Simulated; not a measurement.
Entries from a set of simulations; values are calculated unless marked as measured.

```xyz
27
Lattice="2.884 0.000 0.000 -1.442 2.497 0.000 0.000 0.000 78.264" Properties=species:S:1:pos:R:3 subject="Au(111) / 4.5 Å / 5 layers Re(0001) / 4.5 Å / Au(111) under bias" method="plane-wave DFT, PBE, PAW files; density and current solved under bias between two reservoirs (Landauer), atoms on ideal sites; PAW set soft_1" program="unnamed code" settings_of_one_run="cutoff 420 eV, 8×8×1 k-mesh, Fermi-Dirac occupations, smearing width 0.1 eV, lead face Au(111), film Re(0001), film layers 5, gap left 4.5 Å, gap right 4.5 Å, PAW set soft 1" cost="2 runs, 7.1 min in all on 4 threads of Intel Xeon 6975P-C (Granite Rapids), shared host (the runs of this entry)" notes="The program’s warnings: xc potential rough in thin density. On every other k-point the current with the probe differs by up to 3.7 % (at 0.5 V), a sign, though no proof, that the mesh serves. Spin-orbit coupling is left out, which matters for Au and Re." conductance_at_0_v_with_the_probe="5.6e13 S/m²" current_density_at_0p5_v_with_the_probe="3.41e13 A/m²" voltage_drop_at_0p5_v_with_the_probe="0.467 V"
Au    0.000    0.000    7.000
Au    0.000    1.665    9.355
Au    1.442    0.832   11.709
Au    0.000    0.000   14.064
Au    0.000    1.665   16.418
Au    1.442    0.832   18.773
Au    0.000    0.000   21.127
Au    0.000    1.665   23.482
Au    1.442    0.832   25.837
Au    0.000    0.000   28.191
Au    0.000    1.665   30.546
Re    1.442    0.832   35.046
Re    0.000    1.665   37.089
Re    1.442    0.832   39.132
Re    0.000    1.665   41.175
Re    1.442    0.832   43.218
Au    0.000    0.000   47.718
Au    0.000    1.665   50.073
Au    1.442    0.832   52.427
Au    0.000    0.000   54.782
Au    0.000    1.665   57.136
Au    1.442    0.832   59.491
Au    0.000    0.000   61.846
Au    0.000    1.665   64.200
Au    1.442    0.832   66.555
Au    0.000    0.000   68.909
Au    0.000    1.665   71.264
```

[Logs are printed without paths, hosts, clocks, repeated set-up lines and the standing remarks that a program may print on its own settings, such as how far it seeks lower states.]

[Hosts, paths, dates, database ids (printed as entryN), source tags and the programs' standing remarks are cut or masked in the printed files.]
